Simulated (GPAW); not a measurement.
## Ni chain with an S atom bridging one bond: current against bias, fitted and tested on a withheld row

System: Ni chain with an S atom bridging one bond, 14 Ni and 1 S in the cell. Cell as run: a = 9.000, b = 9.000, c = 30.440 Å, angles 90.0, 90.0, 90.0°, 15 atoms. From the study “A Ni chain with an S atom bridging one bond: transmission at several levels”.

Method: GPAW LCAO, PAW setups; Landauer transmission from Green's functions with principal layers (ASE), zero bias; GPAW LCAO, PAW setups; Landauer transmission from Green's functions with principal layers (ASE), zero bias (GPAW 26.7.0). Settings shared by all rows: DZP basis, PBE, grid spacing 0.18 Å, smearing width 0.1 eV, energies (-2, 2, 0.05) eV, broadening 0.0001 eV, 1×1×3 SCF mesh, 11 k-points along the leads, period 10.8 Å, temperature 300 K, collinear spin, starting moments on Ni, summing to 14 μB. The geometry was built from estimated bond lengths and not relaxed, so the numbers describe this model structure. The currents use the zero-bias T(E) throughout, which holds only while the bias is small against the distance to the nearest feature. One magnetic start was tried; another order may lie lower.

Current through one cell, from the zero-bias transmission. not self-consistent under bias; the bias window is split evenly.

Results; the value marked ? is withheld:

| bias (V) | current (μA) |
| --- | --- |
| 0.1 | 13.9 |
| 0.2 | 27.6 |
| 0.5 | ? |
| 1 | 128.4 |
| 1.5 | 179.2 |
| 2 | 239.0 |

**Question.** What current should the row at bias = 0.5 V hold? Fit a suitable law to the other rows.

**Law.** With a transmission fixed at zero bias and a window split evenly, the current is odd in the bias: the first term is the conductance and the next ones follow the change of the transmission across the window. In symbols, I = c1 V + c3 V³ + c5 V⁵, with current in μA.

**Fit.** Least squares on 5 rows gives c1 = 140.337, c3 = -14.436 and c5 = 2.3062.

| bias (V) | computed | fit | computed − fit |
| --- | --- | --- | --- |
| 0.1 | 13.9 | 14.02 | -0.12 |
| 0.2 | 27.6 | 27.95 | -0.35 |
| 1 | 128.4 | 128.21 | 0.19 |
| 1.5 | 179.2 | 179.30 | -0.10 |
| 2 | 239.0 | 238.98 | 0.02 |

In this fit the linear term is a conductance of 1.81 G₀ (G₀ = 77.48 μS).

**Prediction.** At bias = 0.5 V the law predicts 68.44 μA. The computed value is 67.5 μA, 0.94 below the prediction (1.4 % of it). The row lies between fitted rows, so this is an interpolation. The miss is 4.9 times the rms residual of the fit, 0.19.

Cost of the run (GPAW, transmission, PBE, LCAO, spin-polarised, Ni14S, 15 atoms, k-mesh 1×1×3, basis dzp, transverse mesh 1×1): 8.3 min of wall time on 1 thread of Intel Xeon 6975P-C (Granite Rapids), shared host.

[Hosts, paths, dates, database ids (printed as entryN), source tags and the programs' standing remarks are cut or masked in the printed files.]
